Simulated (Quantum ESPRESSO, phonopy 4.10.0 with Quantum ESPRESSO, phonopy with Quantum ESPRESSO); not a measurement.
# C, 2 layers: phonons by finite displacements

How does C, 2 layers vibrate?

Calculated with Quantum ESPRESSO 7.5; DFT LDA, plane waves, GBRV ultrasoft pseudopotentials (first level).

### 1. Starting point

The cell holds 4 atoms: 4 C. Its edges and angles: a = 2.460 Å, b = 2.460 Å, c = 18.350 Å, α = 90.0°, β = 90.0°, γ = 120.0°. Vacuum lies along c.

Coordinates:

```
C
1.0
     1.23000   -2.13042    0.00000
     1.23000    2.13042    0.00000
     0.00000    0.00000   18.35000
C
4
Cartesian
  0.0000 0.0000 7.5000
  1.2300 0.7101 7.5000
  0.0000 0.0000 10.8500
  1.2300 -0.7101 10.8500
```

### 2. The level's own cell, Quantum ESPRESSO LDA

A level has its own equilibrium cell, which is sought here; levels that aren't relaxed below take the first one's cell. Plane waves with GBRV ultrasoft potentials: the basis doesn't move with the atoms and converges with the cutoff.

The input, relax.py:

```python
import os
import numpy as np
from ase.io import read, write
from ase.calculators.espresso import Espresso, EspressoProfile
from ase.constraints import FixSymmetry
from ase.optimize import BFGS
from ase.filters import FrechetCellFilter

def calculator(label):
    return Espresso(profile=EspressoProfile(command='mpirun -n 8 pw.x -nk 8', pseudo_dir=os.path.abspath('pseudo')), directory=label,
                    pseudopotentials={'C': 'C.upf'}, kpts=(15, 15, 1),
                    input_data=dict(ecutwfc=61.0, ecutrho=366.0, occupations='smearing', smearing='fd', degauss=0.00735, conv_thr=1e-10,
                                    mixing_beta=0.7, electron_maxstep=200, tprnfor=True, tstress=True))

atoms = read('POSCAR')
atoms.set_constraint(FixSymmetry(atoms, symprec=1e-3))
atoms.calc = calculator('relax')
opt = BFGS(FrechetCellFilter(atoms, mask=[1, 1, 0, 0, 0, 1]), trajectory='relax.traj')
if not opt.run(fmax=0.002, steps=80):
    raise RuntimeError('relaxation not converged')
print('cell', atoms.cell.cellpar().round(4), 'volume per atom', round(atoms.get_volume() / len(atoms), 4))
```

The input, POSCAR:

```
C 
 1.0000000000000000
     1.2300000000000000   -2.1304224933097191    0.0000000000000000
     1.2300000000000000    2.1304224933097191    0.0000000000000000
     0.0000000000000000    0.0000000000000000   18.3500000000000014
 C  
   4
Direct
 -0.0000000000000000  0.0000000000000000  0.4087193460490463
  0.3333333333333333  0.6666666666666666  0.4087193460490463
 -0.0000000000000000  0.0000000000000000  0.5912806539509536
  0.6666666666666667  0.3333333333333334  0.5912806539509536
```

Started as:

```bash
python relax.py
```

What it wrote:

```text
[banners, grids, parts of the stress and lines that vanish by symmetry left out]
[clock times left out]
Step          Energy          fmax
BFGS:    0     -627.344323        0.440655
BFGS:    1     -627.349102        0.334106
BFGS:    2     -627.355357        0.011130
BFGS:    3     -627.355363        0.007840
[...]
BFGS:   11     -627.355633        0.003222
BFGS:   12     -627.355634        0.000105
cell [  2.4442   2.4442  18.35    90.      90.     120.    ] volume per atom 23.7343
```

Wall time 82 s (8 MPI ranks of Intel Xeon at 2.60GHz (Ice Lake), shared host); 10 min of CPU time.

Step by step:

| step | energy less that of the first step (eV) | largest force (eV/Å) | volume (Å³) |
| --- | --- | --- | --- |
| 1 | 0.0000 | 0.0158 | 96.17 |
| 2 | -0.0048 | 0.0100 | 95.87 |
| 3 | -0.0110 | 0.0111 | 94.93 |
| 4 | -0.0110 | 0.0078 | 94.94 |
| 5 | -0.0110 | 0.0055 | 94.94 |
| 6 | -0.0111 | 0.0095 | 94.95 |
| 7 | -0.0111 | 0.0150 | 94.95 |
| 8 | -0.0111 | 0.0221 | 94.94 |
| 9 | -0.0112 | 0.0283 | 94.94 |
| 10 | -0.0112 | 0.0269 | 94.94 |
| 11 | -0.0113 | 0.0147 | 94.93 |
| 12 | -0.0113 | 0.0032 | 94.94 |
| 13 | -0.0113 | 0.0001 | 94.94 |

| cell as run | before | after | change |
| --- | --- | --- | --- |
| a (Å) | 2.460 | 2.444 | -0.6 % |
| b (Å) | 2.460 | 2.444 | -0.6 % |

The atoms that moved most (Å, along periodic axes as changes of fractional coordinates times the final cell, across vacuum about the mean position):

| atom | dx | dy | dz | length |
| --- | --- | --- | --- | --- |
| C1 | 0.000 | 0.000 | 0.018 | 0.018 |
| C3 | 0.000 | 0.000 | -0.018 | 0.018 |
| C4 | 0.000 | 0.000 | -0.018 | 0.018 |
| C2 | 0.000 | 0.000 | 0.018 | 0.018 |

Final coordinates:

```
CELL_PARAMETERS angstrom
1.22209 -2.11673 0.00000
1.22209 2.11673 0.00000
0.00000 0.00000 18.35000
ATOMIC_POSITIONS crystal
C 0.00000 0.00000 0.40972
C 0.33333 0.66667 0.40968
C 0.00000 0.00000 0.59028
C 0.66667 0.33333 0.59032
```

Worked out from the results:

| Quantity | Value |
| --- | --- |
| area per atom | 1.293 Å² |

The cutoff is raised for this step, since the stress converges more slowly than the forces and a low one would shrink the cell.

### 3. Displaced cells, Quantum ESPRESSO LDA (own cell)

Moving one atom of a 3×3×1 supercell by 0.02 Å and reading all forces gives a row of force constants; symmetry keeps the number of cells small. In this tall cell the chosen directions point almost along c, so the in-plane shifts are only some thousandths of an Å and the in-plane and shear modes carry more noise.

The input, forces.py:

```python
import os
import numpy as np
from ase.io import read, write
from ase.calculators.espresso import Espresso, EspressoProfile
from glob import glob

def calculator(label):
    return Espresso(profile=EspressoProfile(command='mpirun -n 8 pw.x', pseudo_dir=os.path.abspath('pseudo')), directory=label,
                    pseudopotentials={'C': 'C.upf'}, kpts=(4, 4, 1),
                    input_data=dict(ecutwfc=45.0, ecutrho=270.0, occupations='smearing', smearing='fd', degauss=0.00735, conv_thr=1e-10,
                                    mixing_beta=0.7, electron_maxstep=200, tprnfor=True, tstress=False))

forces = []
for name in sorted(glob('POSCAR-*')):
    atoms = read(name, format='vasp')
    atoms.calc = calculator(name.replace('POSCAR', 'disp'))
    forces.append(atoms.get_forces())
    print(name, 'energy', round(atoms.get_potential_energy(), 6), 'eV  largest force', round(float(abs(forces[-1]).max()), 5), 'eV/A', flush=True)
np.save('forces.npy', np.array(forces))
```

The input, POSCAR:

```
C 
 1.0000000000000000
     1.2220937846381761   -2.1167285266074587    0.0000000000000000
     1.2220937846381761    2.1167285266074587    0.0000000000000000
     0.0000000000000000    0.0000000000000000   18.3499999999999979
 C  
   4
Direct
 -0.0000000000000000  0.0000000000000000  0.4097194000000000
  0.3333333333333333  0.6666666666666666  0.4096822000000000
 -0.0000000000000000  0.0000000000000000  0.5902806000000000
  0.6666666666666666  0.3333333333333333  0.5903178000000000
```

The input, displace.py:

```python
import phonopy
from phonopy.interface.calculator import read_crystal_structure, write_supercells_with_displacements

cell, info = read_crystal_structure('POSCAR', interface_mode='vasp')
ph = phonopy.Phonopy(cell, supercell_matrix=[3, 3, 1], primitive_matrix='P')
ph.generate_displacements(distance=0.02)
write_supercells_with_displacements('vasp', ph.supercell, ph.supercells_with_displacements)
ph.save('phonopy_disp.yaml')
print(len(ph.supercells_with_displacements), 'displaced supercells of', len(ph.supercell), 'atoms')
```

Started as:

```bash
python displace.py
python forces.py
```

What it wrote:

```text
POSCAR-001 energy -5646.098816 eV  largest force 0.41576 eV/A
POSCAR-002 energy -5646.098636 eV  largest force 0.41101 eV/A
POSCAR-003 energy -5646.098746 eV  largest force 0.41145 eV/A
POSCAR-004 energy -5646.098784 eV  largest force 0.41617 eV/A
```

Wall time 6.5 min (8 MPI ranks); 52 min of CPU time.

The largest force component is 0.42 eV/Å. The forces are taken at 45 Ry, well under the cutoff of the relaxation, so they carry a larger basis error.

### 4. Force constants by phonopy, Quantum ESPRESSO LDA (own cell)

Forces over shifts give the constants, symmetry fills in the rest, and the drift of the forces is removed so that the acoustic modes vanish at Γ. Only wavevectors that fit the supercell are exact.

The input, phonons.py:

```python
import numpy as np
import phonopy

ph = phonopy.load('phonopy_disp.yaml', produce_fc=False, is_nac=False)
f = np.load('forces.npy')
ph.forces = f - f.mean(axis=1, keepdims=True)
ph.produce_force_constants()
ph.symmetrize_force_constants()
ph.run_mesh([3, 3, 1], is_gamma_center=True)
for q, w, x in zip(ph.mesh.qpoints, ph.mesh.weights, ph.mesh.frequencies):
    print('q', np.round(q, 4), 'weight', w, 'THz', np.round(x, 3))
ph.run_mesh([15, 15, 1], is_gamma_center=True)
ph.run_thermal_properties(temperatures=[100, 300], cutoff_frequency=0.05)
for t, F, S, C in zip(*ph.thermal_properties.thermal_properties):
    print(f'T {t:.0f} K  F {F:.3f} kJ/mol  S {S:.3f} J/K/mol  Cv {C:.3f} J/K/mol')
```

Started as:

```bash
python phonons.py
```

What it wrote:

```text
q [0. 0. 0.] weight 1 THz [-0.    -0.     0.     0.792  0.792  2.435 26.771 26.852 47.34  47.34
 47.381 47.381]
q [0.3333 0.     0.    ] weight 6 THz [ 8.151  8.426 16.683 16.691 23.316 23.388 30.519 30.585 44.063 44.069
 46.933 46.976]
q [0.3333 0.3333 0.    ] weight 2 THz [16.112 16.121 16.121 16.121 30.056 30.056 37.119 37.119 37.169 37.192
 39.853 39.853]
T 100 K  F 66.662 kJ/mol  S 4.236 J/K/mol  Cv 6.862 J/K/mol
T 300 K  F 64.036 kJ/mol  S 23.482 J/K/mol  Cv 33.855 J/K/mol
```

Numbers from this step:

```
share of modes beyond 3i cm⁻¹ on the dense interpolated mesh       : 0.0034
lowest frequency on the path                                       : -23.15 cm⁻¹
highest optical zone-centre mode (no LO-TO term)                   : 1580 cm⁻¹
lowest optical zone-centre mode                                    : 26.41 cm⁻¹
lowest mode on the q mesh (acoustic ones at the zone centre apart) : 26.41 cm⁻¹
```

No LO-TO term; unit eigenvectors of the mass-weighted matrix. Modes at Γ:

| mode | frequency (cm⁻¹) |
| --- | --- |
| 1 | 0.0 |
| 2 | 0.0 |
| 3 | 0.0 |
| 4 | 26.4 |
| 5 | 26.4 |
| 6 | 81.2 |
| 7 | 893.0 |
| 8 | 895.7 |
| 9 | 1579.1 |
| 10 | 1579.1 |
| 11 | 1580.5 |
| 12 | 1580.5 |

Displacements in mode 4 (26.4 cm⁻¹), the largest set to 1:
```
C1   1.00  0.06  0.00
C2   1.00  0.06  0.00
C3  -1.00 -0.06  0.00
C4  -1.00 -0.06  0.00
```

Displacements in mode 11 (1580.5 cm⁻¹), the largest set to 1:
```
C1   1.00  0.00  0.00
C2  -1.00  0.00  0.00
C3   1.00  0.00  0.00
C4  -1.00  0.00  0.00
```

Frequencies (cm⁻¹) at each irreducible wavevector; negative means imaginary. Frequencies by wavevector:

| q (fractions) | star | mode 1 | mode 2 | mode 3 | mode 4 | mode 10 | mode 11 | mode 12 |
| --- | --- | --- | --- | --- | --- | --- | --- | --- |
| 0 0 0 | 1 | 0 | 0 | 0 | 26.41 | 1579 | 1580 | 1580 |
| 0.3333 0 0 | 6 | 271.9 | 281.1 | 556.5 | 556.7 | 1470 | 1566 | 1567 |
| 0.3333 0.3333 0 | 2 | 537.4 | 537.7 | 537.7 | 537.8 | 1241 | 1329 | 1329 |

Phonopy, no LO-TO term. Phonon branches along the path, in cm⁻¹:

| point | branch 1 | branch 2 | branch 3 | branch 4 | branch 9 | branch 10 | branch 11 | branch 12 |
| --- | --- | --- | --- | --- | --- | --- | --- | --- |
| Γ | 0 | 0 | 0 | 26 | 1579 | 1579 | 1580 | 1580 |
| halfway | 154 | 172 | 454 | 454 | 1522 | 1522 | 1601 | 1602 |
| M | 465 | 469 | 640 | 643 | 1377 | 1378 | 1395 | 1395 |
| halfway | 470 | 472 | 618 | 620 | 1317 | 1318 | 1368 | 1368 |
| K | 537 | 538 | 538 | 538 | 1240 | 1241 | 1329 | 1329 |
| halfway | 198 | 211 | 574 | 575 | 1498 | 1499 | 1585 | 1586 |
| Γ | 0 | 0 | 0 | 26 | 1579 | 1579 | 1580 | 1580 |

The thermal lines of the log leave the imaginary modes out and are not taken as results.

The lowest mode on the 3×3×1 mesh, acoustic ones at Γ apart, lies at 26 cm⁻¹. The 3 lowest optical modes, in which whole layers slide or breathe, lie at 26 and 81 cm⁻¹. Between the solved points the interpolation dips to 23i cm⁻¹, which a larger supercell would have to confirm.

### 5. The level's own cell, Quantum ESPRESSO PBEsol

A level has its own equilibrium cell, which is sought here; levels that aren't relaxed below take the first one's cell. Plane waves with GBRV ultrasoft potentials: the basis doesn't move with the atoms and converges with the cutoff.

The potential files change with the level, under the same file names as before.

This step: DFT PBEsol, plane waves, GBRV ultrasoft pseudopotentials (Quantum ESPRESSO 7.5).

relax.py is that of step 2.

POSCAR is that of step 3.

Started as:

```bash
python relax.py
```

What it wrote:

```text
[banners, grids, parts of the stress and lines that vanish by symmetry left out]
[clock times left out]
Step          Energy          fmax
BFGS:    0     -624.503291        0.425507
BFGS:    1     -624.507903        0.318320
BFGS:    2     -624.514012        0.027648
BFGS:    3     -624.514059        0.027322
[...]
BFGS:    8     -624.520378        0.028461
BFGS:    9     -624.520464        0.001630
cell [  2.4593   2.4593  18.35    90.      90.     120.    ] volume per atom 24.0291
```

Wall time 75 s (8 MPI ranks); 9.6 min of CPU time.

Relaxation path:

| step | energy less that of the first step (eV) | largest force (eV/Å) | volume (Å³) |
| --- | --- | --- | --- |
| 1 | 0.0000 | 0.0279 | 94.94 |
| 2 | -0.0046 | 0.0276 | 95.23 |
| 3 | -0.0107 | 0.0276 | 96.10 |
| 4 | -0.0108 | 0.0273 | 96.11 |
| 5 | -0.0115 | 0.0274 | 96.28 |
| 6 | -0.0125 | 0.0266 | 96.40 |
| 7 | -0.0144 | 0.0226 | 96.46 |
| 8 | -0.0163 | 0.0148 | 96.37 |
| 9 | -0.0171 | 0.0062 | 96.19 |
| 10 | -0.0172 | 0.0016 | 96.12 |

| cell as run | before | after | change |
| --- | --- | --- | --- |
| a (Å) | 2.444 | 2.459 | +0.6 % |
| b (Å) | 2.444 | 2.459 | +0.6 % |

The atoms that moved most (Å, along periodic axes as changes of fractional coordinates times the final cell, across vacuum about the mean position):

| atom | dx | dy | dz | length |
| --- | --- | --- | --- | --- |
| C1 | 0.000 | 0.000 | -0.155 | 0.155 |
| C3 | 0.000 | 0.000 | 0.155 | 0.155 |
| C4 | 0.000 | 0.000 | 0.155 | 0.155 |
| C2 | 0.000 | 0.000 | -0.155 | 0.155 |

Final coordinates:

```
C
1.0
     1.22966   -2.12983    0.00000
     1.22966    2.12983    0.00000
     0.00000    0.00000   18.35000
C
4
Direct
  0.00000 0.00000 0.40125
  0.33333 0.66667 0.40123
  0.00000 0.00000 0.59875
  0.66667 0.33333 0.59877
```

Numbers from this step:

```
area per atom : 1.309 Å²
```

The cutoff is raised for this step, since the stress converges more slowly than the forces and a low one would shrink the cell.

### 6. Displaced cells, Quantum ESPRESSO PBEsol (own cell)

In this tall cell the chosen directions point almost along c, so the in-plane shifts are only some thousandths of an Å and the in-plane and shear modes carry more noise.

forces.py is that of step 3.

The input, POSCAR:

```
C 
 1.0000000000000000
     1.2296608052897431   -2.1298349908378960    0.0000000000000000
     1.2296608052897431    2.1298349908378960    0.0000000000000000
     0.0000000000000000    0.0000000000000000   18.3499999999999979
 C  
   4
Direct
 -0.0000000000000000  0.0000000000000000  0.4012499000000000
  0.3333333333333334  0.6666666666666667  0.4012315000000000
 -0.0000000000000000  0.0000000000000000  0.5987501000000000
  0.6666666666666666  0.3333333333333334  0.5987685000000000
```

displace.py is that of step 3.

Started as:

```bash
python displace.py
python forces.py
```

What it wrote:

```text
POSCAR-001 energy -5620.5814 eV  largest force 0.40649 eV/A
POSCAR-002 energy -5620.581361 eV  largest force 0.40181 eV/A
POSCAR-003 energy -5620.581387 eV  largest force 0.402 eV/A
POSCAR-004 energy -5620.581371 eV  largest force 0.40663 eV/A
```

Elapsed: 6.1 min, on 8 MPI ranks.

The largest force component is 0.41 eV/Å. The forces are taken at 45 Ry, well under the cutoff of the relaxation, so they carry a larger basis error.

[end of part 1 of 2]

[Host names and launcher messages were left out of these logs when they were recorded.]

[Logs are printed without paths, hosts, clocks, repeated set-up lines and the standing remarks that a program may print on its own settings, such as how far it seeks lower states.]

[Hosts, paths, dates, database ids (printed as entryN), source tags and the programs' standing remarks are cut or masked in the printed files.]
